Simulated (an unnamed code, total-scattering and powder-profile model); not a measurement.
## Cell from a noisy scan: BaNiCl6

Simulated profile: kinematic lines, pseudo-Voigt shape with a Gaussian part from the instrument and a Lorentzian part 0.9λ/(D cos θ) + 4ε tan θ from the sample; no absorption or asymmetry.

Set-up: Cu Kα1+Kα2 X-rays, λ = 1.5406 Å (Kα1); 10° to 60° in steps of 0.01°; instrument width H² = U tan²θ + V tan θ + W with U = 0.014, V = -0.00397, W = 0.00752 deg²; strongest peak 100000 counts, Poisson noise, background 2 % of it at low angle. The phase is pure BaNiCl6. The structure is made up (other elements in a known structure type) and was relaxed with DFT (PBEsol) in that symmetry; it need not be stable. Peaks picked from the smoothed scan:

```
2θ (°)  height  FWHM (°)
16.067     2.6     0.121
19.345   100.0     0.126
25.794    26.5     0.148
31.991    40.0     0.169
32.439     7.8     0.143
33.830     3.7     0.177
35.091    10.3     0.183
38.041    59.1     0.195
39.256    11.5     0.197
40.370     1.8     0.193
47.241     3.6     0.146
47.544     3.9     0.278
48.849     3.0     0.234
51.800     7.4     0.257
52.752     6.3     0.276
53.667     1.1     0.242
55.796     2.7     0.262
56.955    10.6     0.283
59.349     1.8     0.293
```

Picked widths are read at half the prominence, so those of peaks with close neighbours or at the end of the range are artefacts. Each line has a Kα2 partner, which isn't picked apart here.

**Task.** Index the well-separated peaks and refine the cell.

On hexagonal axes (1/d² = 4(h² + hk + k²)/(3a²) + l²/c²) the peaks free of neighbours at other d are 16.067° = 101, 19.345° = 110, 25.794° = 012, 31.991° = 211, 32.439° = 202, 33.830° = 300, 35.091° = 003, 38.041° = 122, 39.256° = 220, 40.370° = 113, 48.849° = 104, 51.800° = 042, 55.796° = 232, 56.955° = 214, 59.349° = 051. Least squares on the picked positions gives a = 9.1735 Å, c = 7.6655 Å, r.m.s. 0.0064° in 2θ. The other picked peaks are weak, overlap or lie at the end of the range, and are left out of the fit. Where Kα1 and Kα2 aren't resolved the maximum lies above the Kα1 position, which biases the cell low.

The simulation used a = 9.1753 Å, c = 7.6666 Å in R-3m, with microstrain 0.001; 22 lines above 0.2 % of the strongest lie in the range and 19 maxima were picked. The fitted edges miss the true ones by up to 0.0018 Å.

All indices obey -h+k+l=3n, so the lattice is rhombohedrally centred (R). The space group sets no further condition on zones or rows. Absences alone leave R3, R-3, R32, R3m and R-3m; intensities must choose among them.

The run (unnamed code, cell relaxation, PBEsol, spin-polarised, BaNiCl6, 8 atoms, k-mesh 5×5×5, cutoff 420 eV) took 62 s on 4 threads of Arm Neoverse V1, shared host.

[Logs are printed without paths, hosts, clocks, repeated set-up lines and the standing remarks that a program may print on its own settings, such as how far it seeks lower states.]

[A formula made up here can match a known compound.]
